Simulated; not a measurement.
Computed results, one entry a study.

**The 2H-MoSSe bilayer (2H stacking) between two gates**

The cell holds 6 atoms: 2 Se, 2 Mo and 2 S. Its edges and angles: a = 3.214 Å, b = 3.214 Å, c = 49.258 Å, α = 90.0°, β = 90.0°, γ = 120.0°. Regions: layer 1: 2H-MoSSe, 3 atoms (1 Se, 1 Mo and 1 S); layer 2: 2H-MoSSe, 3 atoms (1 Se, 1 Mo and 1 S). Vacuum lies along c.

```xyz
6
Lattice="3.2142 0.0000 0.0000 -1.6071 2.7836 0.0000 0.0000 0.0000 49.2580" Properties=species:S:1:pos:R:3
Se    0.0000    1.8557   19.9000
Mo    0.0000    0.0000   21.6096
S     0.0000    1.8557   23.1424
Se    0.0000    0.0000   26.1150
Mo    0.0000    1.8557   27.8240
S     0.0000    0.0000   29.3580
```

| Property | Result |
| --- | --- |
| method | plane-wave DFT, PBE-D3(BJ), built-in PAW (and 2 further levels or steps) |
| program | unnamed code |
| settings of one run | cutoff 420 eV, 24×24×1 k-mesh, Fermi-Dirac occupations, smearing width 0.05 eV, 2 layers, stack 2H-MoSSe bilayer (2H stacking), gates two, opposite, displacement field 0, distance from the layer to a gate 5 Å |
| cost | 9 runs, 4.9 min in all on 4 threads of Intel Xeon 6975P-C (Granite Rapids), shared host (the runs of this entry) |
| notes | The program’s warnings: xc potential rough in thin density. Spin-orbit coupling is left out, which matters for the bands of elements this heavy. |
| gap with uncharged gates | 0.872 eV |
| electrostatic distance between the gates | 8.69 Å |
| geometric distance between the gates | 19.5 Å |
| gap at 3.62 V/nm | 0.642 eV |

The gap goes from 0.87 to 0.64 eV at 3.6 V/nm. The layers screen the field: the voltage is that of a vacuum gap 10.8 Å narrower than the real distance.

[Logs are printed without paths, hosts, clocks, repeated set-up lines and the standing remarks that a program may print on its own settings, such as how far it seeks lower states.]

[Hosts, paths, dates, database ids (printed as entryN), source tags and the programs' standing remarks are cut or masked in the printed files.]

[Maps of the electrostatic potential energy from the program leave out the sawtooth potential of an applied field or a dipole correction, so their vacuum need not be flat; planar profiles and work functions include it.]
